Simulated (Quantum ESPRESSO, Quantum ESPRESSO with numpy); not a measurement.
## Carriers in Sr2TeSe (invented, alpha-NaFeO2 type)

Aim: where do the bands of Sr2TeSe (invented, alpha-NaFeO2 type) have their extrema, how heavy are electrons and holes, and what Seebeck coefficient follows?

Main program and level: Quantum ESPRESSO 7.5; DFT PBE, scalar-relativistic, plane waves, GBRV ultrasoft pseudopotentials.

Report form: the programs' logs are mostly left out.

## Step 1: The structure

It takes space group R-3m (No. 166, trigonal). Conventional cell: a = 4.632 Å, b = 4.632 Å, c = 22.690 Å, α = 90.00°, β = 90.00°, γ = 120.00°. Se has 6 Sr at 3.28 Å nearest. Te has 6 Sr at 3.28 Å nearest. Nearest to Sr lie 3 Te at 3.28 Å and 3 Se at 3.28 Å. Farther neighbours and most contacts between anions are not listed.

Structure file:

```cif
data_structure
_symmetry_space_group_name_H-M 'R-3m:H'
_symmetry_Int_Tables_number 166
_cell_length_a 4.6315
_cell_length_b 4.6315
_cell_length_c 22.6899
_cell_angle_alpha 90.000
_cell_angle_beta 90.000
_cell_angle_gamma 120.000
_cell_volume 421.52
loop_
_atom_site_label
_atom_site_type_symbol
_atom_site_symmetry_multiplicity
_atom_site_Wyckoff_symbol
_atom_site_fract_x
_atom_site_fract_y
_atom_site_fract_z
_atom_site_occupancy
Se1 Se 3 a 0.00000 0.00000 0.00000 1
Te1 Te 3 b 0.66667 0.33333 0.83333 1
Sr1 Sr 6 c 0.33333 0.66667 0.91667 1
```

## Step 2: A first look on a coarse mesh

A cheap first run: it tells metal from semiconductor and sets the mesh and the occupations of what follows.

File probe.in:

```
&CONTROL
  calculation = 'scf'
  prefix      = 'x'
  outdir      = './tmp'
  pseudo_dir  = './pseudo'
  tprnfor     = .true.
  tstress     = .true.
  verbosity   = 'high'
/
&SYSTEM
  ibrav       = 0
  nat         = 4
  ntyp        = 3
  ecutwfc     = 40.0
  ecutrho     = 240.0
  occupations = 'smearing'
  smearing    = 'gaussian'
  degauss     = 0.01
/
&ELECTRONS
  conv_thr         = 1.0d-07
  mixing_beta      = 0.7
  electron_maxstep = 100
/
ATOMIC_SPECIES
 Se     78.9710  Se.upf
 Te    127.6000  Te.upf
 Sr     87.6200  Sr.upf
CELL_PARAMETERS angstrom
     2.315774792    1.337013200    7.563289000
    -2.315774792    1.337013200    7.563289000
     0.000000000   -2.674026400    7.563289000
ATOMIC_POSITIONS crystal
 Se     0.000000000   0.000000000   0.000000000
 Te     0.500000000   0.500000000   0.500000000
 Sr     0.250000000   0.250000000   0.250000000
 Sr     0.750000000   0.750000000   0.750000000
K_POINTS automatic
 6 6 6 0 0 0
```

Command:

```sh
$ OMP_NUM_THREADS=1 mpirun -n 4 pw.x -nk 4 -in probe.in > probe.out
```

Wall time 35 s (4 MPI ranks of Arm Neoverse V1, shared host); peak memory 0.17 GiB; 2.3 min of CPU time.

Numbers from this step:

```
free energy                  : -2870.0099 eV
energy per atom              : -717.5025 eV
volume per atom              : 35.13 Å³
pressure                     : -0.4253 GPa
gap on the ground-state mesh : 1.972 eV
```

Force by atom:

```tsv
atom	x (eV/Å)	y (eV/Å)	z (eV/Å)	size
Se1	0.000	0.000	0.000	0.000
Te2	0.000	0.000	0.000	0.000
Sr3	0.000	0.000	0.798	0.798
Sr4	0.000	0.000	-0.798	0.798
```

The cell starts near rest (-0.4 GPa), and the mesh shows a gap of 1.97 eV.

## Step 3: Relaxation

Gaps and masses hang on the geometry, which is therefore relaxed at this level first.

File relax.in:

```
&CONTROL
  calculation   = 'vc-relax'
  prefix        = 'x'
  outdir        = './tmp'
  pseudo_dir    = './pseudo'
  tprnfor       = .true.
  tstress       = .true.
  forc_conv_thr = 2.0d-05
  etot_conv_thr = 1.0d-07
  nstep         = 40
/
&SYSTEM
  ibrav       = 0
  nat         = 4
  ntyp        = 3
  ecutwfc     = 40.0
  ecutrho     = 240.0
  occupations = 'fixed'
  nbnd        = 18
/
&ELECTRONS
  conv_thr         = 1.0d-11
  mixing_beta      = 0.7
  electron_maxstep = 100
/
&IONS
/
&CELL
  press_conv_thr = 0.1
/
ATOMIC_SPECIES
 Se     78.9710  Se.upf
 Te    127.6000  Te.upf
 Sr     87.6200  Sr.upf
CELL_PARAMETERS angstrom
     2.315774792    1.337013200    7.563289000
    -2.315774792    1.337013200    7.563289000
     0.000000000   -2.674026400    7.563289000
ATOMIC_POSITIONS crystal
 Se     0.000000000   0.000000000   0.000000000
 Te     0.500000000   0.500000000   0.500000000
 Sr     0.250000000   0.250000000   0.250000000
 Sr     0.750000000   0.750000000   0.750000000
K_POINTS automatic
 6 6 6 0 0 0
```

Command:

```sh
$ OMP_NUM_THREADS=1 mpirun -n 4 pw.x -nk 4 -in relax.in > relax.out
```

It took 6.8 min on 4 MPI ranks; peak memory 0.18 GiB; 27 min of CPU time.

Relaxation path:

```tsv
step	energy less that of the first step (eV)	largest force (eV/Å)	volume (Å³)
1	0.0000	0.7984	140.51
2	-0.0252	0.6849	140.20
3	-0.0559	0.5137	139.69
4	-0.0859	0.2536	138.86
5	-0.0958	0.0124	137.93
6	-0.0958	0.0048	137.90
7	-0.0959	0.0018	137.82
8	-0.0959	0.0049	137.69
9	-0.0959	0.0034	137.62
10	-0.0959	0.0012	137.60
11	-0.0959	0.0009	137.61
12	-0.0959	0.0021	137.64
13	-0.0959	0.0014	137.68
14	-0.0959	0.0004	137.69
15	-0.0956	0.0003	137.69
```

```tsv
conventional cell, symmetrised	before	after	change
a (Å)	4.632	4.594	-0.8 %
b (Å)	4.632	4.594	-0.8 %
c (Å)	22.690	22.598	-0.4 %
volume (Å³/atom)	35.13	34.42	-2.0 %
```

The atoms that moved most (Å, as changes of fractional coordinates times the final cell):

```tsv
atom	dx	dy	dz	length
Sr3	0.000	0.000	0.113	0.113
Sr4	0.000	0.000	-0.113	0.113
```

Final coordinates:

```xyz
4
Lattice="2.2971 1.3262 7.5327 -2.2971 1.3262 7.5327 0.0000 -2.6525 7.5327" Properties=species:S:1:pos:R:3 pbc="T T T"
Se    0.0000    0.0000    0.0000
Te    0.0000    0.0000   11.2991
Sr    0.0000    0.0000    5.7626
Sr    0.0000    0.0000   16.8356
```

Numbers from this step:

* free energy: -2870.1055 eV
* energy per atom: -717.5264 eV
* volume per atom: 34.42 Å³
* pressure: -0.002333 GPa
* gap on the ground-state mesh: 1.800 eV

The relaxation ends with a largest force of 2.9e-4 eV/Å.

## Step 4: Ground state

The self-consistent density of the unstrained cell, on which its band runs build.

File scf.in:

```
&CONTROL
  calculation = 'scf'
  prefix      = 'x'
  outdir      = './tmp'
  pseudo_dir  = './pseudo'
  tprnfor     = .true.
  tstress     = .true.
/
&SYSTEM
  ibrav       = 0
  nat         = 4
  ntyp        = 3
  ecutwfc     = 40.0
  ecutrho     = 240.0
  occupations = 'fixed'
  nbnd        = 18
/
&ELECTRONS
  conv_thr         = 1.0d-12
  mixing_beta      = 0.7
  electron_maxstep = 100
/
ATOMIC_SPECIES
 Se     78.9710  Se.upf
 Te    127.6000  Te.upf
 Sr     87.6200  Sr.upf
CELL_PARAMETERS angstrom
     2.297124873    1.326245664    7.532743540
    -2.297124873    1.326245664    7.532743540
     0.000000000   -2.652491327    7.532743540
ATOMIC_POSITIONS crystal
 Se     0.000000000   0.000000000   0.000000000
 Te     0.500000000   0.500000000   0.500000000
 Sr     0.255003890   0.255003890   0.255003890
 Sr     0.744996110   0.744996110   0.744996110
K_POINTS automatic
 6 6 6 0 0 0
```

Command:

```sh
$ OMP_NUM_THREADS=1 mpirun -n 4 pw.x -nk 4 -in scf.in > scf.out
```

Run time: 44 s. Hardware: 4 MPI ranks; peak memory 0.17 GiB; 2.9 min of CPU time.

At this level the gap is 1.80 eV on the k-mesh of the self-consistent run, which can miss the band edges.

## Step 5: Bands over the whole zone

Transport needs the bands over the whole zone. They are solved at fixed density on 12×12×12 points, with empty bands.

nscf.in, as its differences from scf.in of step 4:

```diff
@@ -1,3 +1,4 @@
 &CONTROL
-  calculation = 'scf'
+  verbosity = 'high'
+  calculation = 'nscf'
   prefix      = 'x'
@@ -5,6 +6,5 @@
   pseudo_dir  = './pseudo'
-  tprnfor     = .true.
-  tstress     = .true.
 /
 &SYSTEM
+  nbnd = 26
   ibrav       = 0
@@ -15,5 +15,6 @@
   occupations = 'fixed'
-  nbnd        = 18
 /
 &ELECTRONS
+  diago_full_acc = .true.
+  diago_thr_init = 1.0d-9
   conv_thr         = 1.0d-12
@@ -36,2 +37,2 @@
 K_POINTS automatic
- 6 6 6 0 0 0
+ 12 12 12 0 0 0
```

Command:

```sh
$ OMP_NUM_THREADS=1 mpirun -n 4 pw.x -nk 4 -in nscf.in > nscf.out
```

Wall time 3.6 min (4 MPI ranks); peak memory 0.12 GiB; 15 min of CPU time.

This step gave:

* gap on the band mesh: 1.800 eV

## Step 6: Bands along a path

The levels are followed along a path through the zone.

A path through the symmetry points, for the eye.

bands.in, as its differences from nscf.in of step 5:

```diff
@@ -2,3 +2,3 @@
   verbosity = 'high'
-  calculation = 'nscf'
+  calculation = 'bands'
   prefix      = 'x'
@@ -36,3 +36,12 @@
  Sr     0.744996110   0.744996110   0.744996110
-K_POINTS automatic
- 12 12 12 0 0 0
+K_POINTS crystal
+ 59
+   0.000000000  0.000000000  0.000000000 1
+   0.062500000  0.062500000  0.062500000 1
+   0.125000000  0.125000000  0.125000000 1
+   0.187500000  0.187500000  0.187500000 1
+   0.250000000  0.250000000  0.250000000 1
+   0.312500000  0.312500000  0.312500000 1
+   0.375000000  0.375000000  0.375000000 1
+   0.437500000  0.437500000  0.437500000 1
+      [... 51 more points cut here ...]
```

Command:

```sh
$ OMP_NUM_THREADS=1 mpirun -n 4 pw.x -nk 4 -in bands.in > bands.out
```

Run time: 64 s. Hardware: 4 MPI ranks; peak memory 0.12 GiB; 4.3 min of CPU time.

Electronic bands along the path, in eV, zero at the Fermi or highest occupied level of the dense run; v1 is the highest filled band, c1 the lowest empty one:

```tsv
point	v4	v3	v2	v1	c1	c2	c3	c4
Γ	-1.36	-0.20	0.00	0.00	2.49	3.45	3.46	3.46
halfway	-1.28	-0.84	-0.16	-0.16	3.04	3.47	3.67	3.67
T	-1.19	-1.19	-0.34	-0.34	3.25	3.39	4.12	4.12
halfway	-1.35	-0.92	-0.91	-0.67	2.86	3.08	4.10	4.68
H2	-1.69	-1.45	-1.21	-1.09	3.40	3.63	4.80	4.89
jump to H0	-1.69	-1.45	-1.21	-1.09	3.40	3.63	4.80	4.89
halfway	-1.52	-1.51	-1.24	-1.06	3.55	3.91	4.48	4.66
L	-1.53	-1.35	-1.29	-0.69	2.94	3.16	5.21	5.49
halfway	-1.36	-1.34	-0.71	-0.41	3.01	3.61	4.07	4.49
Γ	-1.36	-0.20	0.00	0.00	2.49	3.45	3.46	3.46
halfway	-1.44	-1.43	-0.90	-0.66	3.66	3.74	4.08	4.23
S0	-1.71	-1.45	-1.24	-1.10	3.40	4.05	4.23	5.12
jump to S2	-1.71	-1.45	-1.24	-1.10	3.40	4.05	4.23	5.12
halfway	-1.57	-1.23	-1.06	-0.92	2.32	4.02	4.88	4.88
F	-1.40	-1.25	-0.82	-0.62	1.80	3.93	4.34	5.08
halfway	-1.32	-1.29	-0.79	-0.50	2.96	3.40	4.23	4.24
Γ	-1.36	-0.20	0.00	0.00	2.49	3.45	3.46	3.46
```

The path shows an indirect gap of 1.80 eV (valence top at Γ, conduction bottom at F). The least direct gap is 2.42 eV.

## Step 7: Curvature at the band edges

Central differences along 13 directions give the curvature at each extremum. Two step lengths are used, which the caption names.

bands.in: that of step 6 with these lines changed.

```diff
@@ -37,11 +37,11 @@
 K_POINTS crystal
- 59
-   0.000000000  0.000000000  0.000000000 1
-   0.062500000  0.062500000  0.062500000 1
-   0.125000000  0.125000000  0.125000000 1
-   0.187500000  0.187500000  0.187500000 1
-   0.250000000  0.250000000  0.250000000 1
-   0.312500000  0.312500000  0.312500000 1
-   0.375000000  0.375000000  0.375000000 1
-   0.437500000  0.437500000  0.437500000 1
-      [... 51 more points cut here ...]
+ 159
+   0.000000000 -0.500000000 -0.500000000 1
+   0.014623951 -0.514623951 -0.500000000 1
+   0.008443142 -0.491556858 -0.516886284 1
+   0.047954935 -0.452045065 -0.452045065 1
+   0.016310898 -0.504370492 -0.511940406 1
+   0.004370492 -0.516310898 -0.488059594 1
+   0.044249955 -0.476431435 -0.466090740 1
+  -0.023568565 -0.544249955 -0.533909260 1
+      [... 151 more points cut here ...]
```

Elapsed: 2.4 min, on 4 MPI ranks; peak memory 0.12 GiB; 9.4 min of CPU time.

Numbers from this step:

```
gap                             : 1.800 eV
least direct gap at the extrema : 2.425 eV
```

Principal masses from central differences at 0.008 and 0.03 1/Å; none where several bands meet, where no mass tensor could be fitted or where the gap at the point is too small for a parabola; 0.04 and 0.08 1/Å away from Γ, extrapolated to zero step, since the plane-wave count jumps with k. Band extrema:

```tsv
band	point	k1	k2	k3	valleys in the zone	degeneracy	E - E_VBM (eV)	direct gap there (eV)	m1 (m_e)	m2 (m_e)	m3 (m_e)	DOS mass of one valley (m_e)	conductivity mass (m_e)	non-parabolicity (1/eV)
conduction	F	0	-0.5	0.5	3	1	1.8	2.425	0.27	0.279	1.3	0.46	0.372	-
conduction	Γ	0	0	0	1	1	2.494	2.494	0.193	0.221	0.221	0.211	0.211	-
valence	Γ	0	0	0	1	2	0	2.494	-	-	-	-	-	-
```

Cartesian directions of the cell. Directional masses, by row:

```tsv
band	point	branch from the edge	offset from the edge (eV)	m along 100 (m_e)	m along 010 (m_e)	m along 001 (m_e)	m along 110 (m_e)	m along 101 (m_e)	m along 011 (m_e)	m along 111 (m_e)
conduction	F	1	0	0.453	0.312	0.378	0.543	0.782	0.442	1.11
conduction	Γ	1	0	0.221	0.221	0.193	0.221	0.206	0.206	0.211
valence	Γ	1	0	0.884	0.884	0.841	0.884	0.894	0.688	1.06
valence	Γ	2	0	0.19	0.19	0.841	0.19	0.306	0.34	0.243
```

The band alignment (eV, zero at the valence-band maximum):

```tsv
	energy (eV)
conduction F	1.80
conduction Γ	2.49
valence Γ	0.00
valence Γ	0.00
```

The refined gap is 1.800 eV, within a few meV of the value on the ground-state mesh. Spin–orbit coupling is left out, and with these heavy atoms it can move the edges and change the masses.

## Step 8: Boltzmann transport at constant relaxation time

The bands are interpolated by star functions and summed on a fine mesh. With rigid bands and one relaxation time τ, the Seebeck coefficient is free of τ and the conductivities scale with it.

This step: DFT PBE, scalar-relativistic, plane waves, GBRV ultrasoft pseudopotentials (Quantum ESPRESSO with numpy post-processing).

This step gave:

- hole density-of-states mass at 300 K: 1.08 m_e, all valleys
- electron density-of-states mass at 300 K: 1 m_e, all valleys; rough where light
- gap used: 1.800 eV

Rigid bands, constant relaxation time; rows that the mesh does not resolve are left out; y agrees with x. Transport, by row, the first 40 of 48 rows:

```tsv
T (K)	doping (cm^-3, + holes)	mu - E_VBM (eV)	S x (uV/K)	S z (uV/K)	sigma/tau x (1/(Ω m s))	sigma/tau z (1/(Ω m s))	kappa_e/tau x (W/(m K s))	kappa_e/tau z (W/(m K s))	S² sigma/tau x (W/(m K² s))	S² sigma/tau z (W/(m K² s))	R_H, B along z (cm³/C)	Lorenz number (1e-8 V²/K²)	conductivity mass (m_e)	minority/majority carriers	mean S with tau ~ 1/DOS (uV/K)
300	-1.00e21	2.149	-31.3	-31.5	6.22e19	6.29e19	4.49e14	4.51e14	6.08e10	6.24e10	-0.00543	2.4	0.452	2.20e-38	-18
300	-3.00e20	1.962	-61.6	-63.2	2.08e19	2.03e19	1.43e14	1.41e14	7.91e10	8.12e10	-0.0181	2.29	0.409	1.00e-34	-36.6
300	-1.00e20	1.872	-115.1	-115.9	7.42e18	7.14e18	4.62e13	4.49e13	9.82e10	9.59e10	-0.0543	2.08	0.385	1.00e-32	-81.5
300	-3.00e19	1.816	-199.7	-200.2	2.28e18	2.20e18	1.30e13	1.26e13	9.11e10	8.80e10	-0.18	1.9	0.375	2.90e-31	-160.5
300	-1.00e19	1.78	-288.5	-288.9	7.67e17	7.37e17	4.21e12	4.07e12	6.39e10	6.15e10	-0.538	1.83	0.372	3.50e-30	-247.1
300	-3.00e18	1.746	-390.2	-390.6	2.31e17	2.22e17	1.25e12	1.21e12	3.51e10	3.38e10	-1.79	1.81	0.371	4.40e-29	-347.9
300	-1.00e18	1.717	-484.3	-484.7	7.70e16	7.39e16	4.14e11	4.00e11	1.81e10	1.74e10	-5.37	1.8	0.371	4.10e-28	-441.7
300	-1.00e17	1.657	-682.4	-682.9	7.70e15	7.40e15	4.13e10	4.00e10	3.59e9	3.45e9	-53.7	1.79	0.371	4.10e-26	-639.7
300	1.00e17	0.1457	701.8	703.7	4.57e15	2.81e15	2.55e10	1.59e10	2.25e9	1.39e9	101	1.87	0.707	4.10e-26	643.2
300	1.00e18	0.0859	503.7	505.6	4.57e16	2.81e16	2.55e11	1.59e11	1.16e10	7.18e9	10.1	1.87	0.708	4.10e-28	445.2
300	3.00e18	0.0569	409.7	411.6	1.37e17	8.41e16	7.67e11	4.77e11	2.30e10	1.43e10	3.36	1.88	0.709	4.40e-29	351.5
300	1.00e19	0.0237	308.4	310.3	4.53e17	2.79e17	2.57e12	1.60e12	4.31e10	2.68e10	0.999	1.89	0.714	3.70e-30	250.9
300	3.00e19	-0.0103	220.2	222.1	1.34e18	8.25e17	7.76e12	4.83e12	6.47e10	4.07e10	0.324	1.94	0.726	3.30e-31	164.8
300	1.00e20	-0.0594	135.7	137.2	4.22e18	2.63e18	2.62e13	1.63e13	7.77e10	4.95e10	0.0899	2.07	0.764	1.50e-32	85.1
300	3.00e20	-0.1284	79.5	80.5	1.13e19	7.12e18	7.63e13	4.80e13	7.14e10	4.61e10	0.0261	2.25	0.854	3.40e-34	35.2
300	1.00e21	-0.2481	47.5	42.8	3.00e19	1.92e19	2.17e14	1.26e14	6.76e10	3.50e10	0.00676	2.36	1.07	9.90e-37	5.2
600	-1.00e21	2.143	-61.4	-61.1	6.20e19	6.23e19	8.61e14	8.50e14	2.33e11	2.33e11	-0.00544	2.3	0.454	9.40e-20	-36.1
600	-3.00e20	1.948	-115.4	-117.7	2.03e19	2.00e19	2.58e14	2.55e14	2.71e11	2.77e11	-0.0181	2.12	0.418	1.40e-17	-77.3
600	-1.00e20	1.844	-188.9	-191	7.10e18	6.91e18	8.30e13	8.19e13	2.54e11	2.52e11	-0.0544	1.96	0.4	3.00e-16	-145
600	-3.00e19	1.764	-284.3	-286.1	2.17e18	2.10e18	2.43e13	2.39e13	1.76e11	1.72e11	-0.181	1.87	0.393	4.80e-15	-237.9
600	-1.00e19	1.702	-376.5	-378.3	7.28e17	7.05e17	8.01e12	7.89e12	1.03e11	1.01e11	-0.543	1.84	0.391	4.70e-14	-329.3
600	-3.00e18	1.638	-479.4	-481.1	2.19e17	2.12e17	2.39e12	2.36e12	5.03e10	4.90e10	-1.81	1.83	0.391	5.50e-13	-431.9
600	-1.00e18	1.58	-573.8	-575.5	7.30e16	7.06e16	7.97e11	7.85e11	2.40e10	2.34e10	-5.43	1.83	0.39	5.00e-12	-526.2
600	-1.00e17	1.461	-772.2	-773.9	7.30e15	7.07e15	7.97e10	7.85e10	4.35e9	4.23e9	-54.3	1.83	0.39	5.00e-10	-724.5
600	1.00e17	0.3536	807.1	805.8	3.92e15	2.43e15	4.54e10	2.60e10	2.55e9	1.58e9	89.8	1.9	0.824	5.00e-10	735.7
600	1.00e18	0.2344	608.8	607.5	3.91e16	2.43e16	4.54e11	2.60e11	1.45e10	8.97e9	8.98	1.9	0.824	5.00e-12	537.4
600	3.00e18	0.1773	514.4	513	1.17e17	7.28e16	1.36e12	7.78e11	3.10e10	1.92e10	2.99	1.9	0.825	5.50e-13	443.1
600	1.00e19	0.1139	411.6	410.1	3.90e17	2.42e17	4.54e12	2.59e12	6.60e10	4.07e10	0.893	1.91	0.828	4.80e-14	340.3
600	3.00e19	0.0539	319.6	317.8	1.16e18	7.19e17	1.36e13	7.74e12	1.18e11	7.26e10	0.294	1.92	0.837	5.00e-15	248.5
600	1.00e20	-0.0191	224.3	221.7	3.73e18	2.32e18	4.52e13	2.54e13	1.87e11	1.14e11	0.0849	1.97	0.865	3.70e-16	153.7
600	3.00e20	-0.1022	150.1	144.6	1.03e19	6.41e18	1.32e14	7.19e13	2.32e11	1.34e11	0.0262	2.08	0.939	2.50e-17	79.7
600	1.00e21	-0.2293	93.8	75.8	2.86e19	1.70e19	3.93e14	1.91e14	2.51e11	9.78e10	0.00704	2.2	1.14	6.30e-19	23.3
900	-1.00e21	2.131	-88.9	-88.2	6.15e19	6.15e19	1.21e15	1.20e15	4.86e11	4.79e11	-0.00544	2.18	0.458	2.40e-13	-54.5
900	-3.00e20	1.923	-158.1	-159.8	1.98e19	1.96e19	3.61e14	3.55e14	4.95e11	5.00e11	-0.0182	2.02	0.428	1.20e-11	-113.3
900	-1.00e20	1.8	-239.5	-241.6	6.83e18	6.70e18	1.18e14	1.16e14	3.92e11	3.91e11	-0.0545	1.92	0.415	1.70e-10	-190.6
900	-3.00e19	1.692	-338.2	-340.3	2.08e18	2.03e18	3.49e13	3.44e13	2.38e11	2.35e11	-0.182	1.87	0.41	2.30e-9	-287.8
900	-1.00e19	1.603	-431.4	-433.5	6.95e17	6.79e17	1.16e13	1.14e13	1.29e11	1.28e11	-0.545	1.86	0.408	2.20e-8	-380.5
900	-3.00e18	1.508	-534.6	-536.7	2.09e17	2.04e17	3.47e12	3.42e12	5.97e10	5.88e10	-1.82	1.85	0.408	2.40e-7	-483.6
900	-1.00e18	1.422	-629.2	-631.2	6.96e16	6.80e16	1.16e12	1.14e12	2.76e10	2.71e10	-5.45	1.85	0.408	2.20e-6	-578
900	-1.00e17	1.244	-827.2	-829.4	6.97e15	6.81e15	1.20e11	1.16e11	4.77e9	4.68e9	-54.4	1.91	0.408	2.20e-4	-776.2
```

Mean of the diagonal. The Seebeck coefficient by p-type doping:

```tsv
p-type doping (cm^-3)	300 K (μV/K)	600 K (μV/K)	900 K (μV/K)
1.0e17	702	807	872
1.0e18	504	608	675
3.0e18	410	514	581
1.0e19	309	411	478
3.0e19	221	319	384
1.0e20	136	223	285
3.0e20	79.8	148	202
1.0e21	45.9	87.8	127
```

The density of states has structure finer than the step of the table below, so its rows give means over 0.2 eV, whole bins alone (the curve runs from -1.5 to 3.28 eV). Peaks (eV: height): -1.36: 15.2, -1.22: 10.0.

The density of states by energy, zero at the valence-band maximum; means over each step:

```tsv
energy (eV)	density of states (states/eV/cell)
-1.4	9.59
-1.2	8.06
-1.0	6.46
-0.8	4.72
-0.6	3.98
-0.4	2.27
-0.2	0.867
0.0	0.119
0.2	0
0.4	0
0.6	0
0.8	0
1.0	0
1.2	0
1.4	0
1.6	0
1.8	0.0963
2.0	0.436
2.2	0.698
2.4	0.923
2.6	1.20
2.8	1.68
3.0	2.16
```

Settings: bands on 12×12×12 points, 1088 star functions (5 a point), sums on 81×81×81; no shift of the gap.

The thermal density-of-states mass of electrons, 1 mₑ, agrees with 0.96 mₑ from the curvature and the valley count.

## Step 9: What came out

```
gap                                                      : 1.800 eV, indirect
valence-band maximum                                     : Γ
conduction-band minimum                                  : F
electron masses (mₑ)                                     : 0.27, 0.279, 1.3
electron valleys                                         : 3
hole masses along [100], from the top branch down (mₑ)   : 0.884, 0.19
hole masses along [001], from the top branch down (mₑ)   : 0.841, 0.841
Seebeck coefficient at 300 K, n-type 1e19 cm⁻³ (x, y, z) : -288, -288, -289 µV/K
Seebeck coefficient at 300 K, p-type 1e19 cm⁻³ (x, y, z) : 308, 308, 310 µV/K
```

In words: Sr2TeSe (invented, alpha-NaFeO2 type) has an indirect gap of 1.80 eV at this level, from Γ to F, with conductivity masses of 0.37 mₑ (from the curvature) for electrons and 0.71 mₑ (thermal average) for holes. The conduction valley is strongly anisotropic: its heaviest mass is 4.8 times its lightest. The valence top is 2-fold degenerate, so holes have several branches whose masses depend on direction. At 1e20 cm⁻³ and 300 K the power factor over τ is larger for electrons, by a factor of 1.4; equal relaxation times are assumed, which favours heavy bands. Between 1e17 and 1e18 cm⁻³ the Seebeck coefficient of holes falls by 198 µV/K, the (k/e) ln 10 = 198 µV/K a decade of a non-degenerate gas. The Lorenz number goes from 1.87 there (1.86 for one parabolic band at constant τ) to 2.36 at 1e21 cm⁻³, near the degenerate limit of 2.44, in 1e-8 V²/K². Semilocal functionals usually give gaps that are too small, and light masses that are too light along with them. Spin–orbit coupling is left out, which can shift and split bands of the heavier elements. The structure was built on a prototype and is not known to exist; its stability against other structures was not tested.

[Launcher and loader lines and one remark on files are left out of these logs.]

[Logs are printed without paths, hosts, clocks, repeated set-up lines and the standing remarks that a program may print on its own settings, such as how far it seeks lower states.]

[Hosts, paths, dates, database ids (printed as entryN), source tags and the programs' standing remarks are cut or masked in the printed files.]
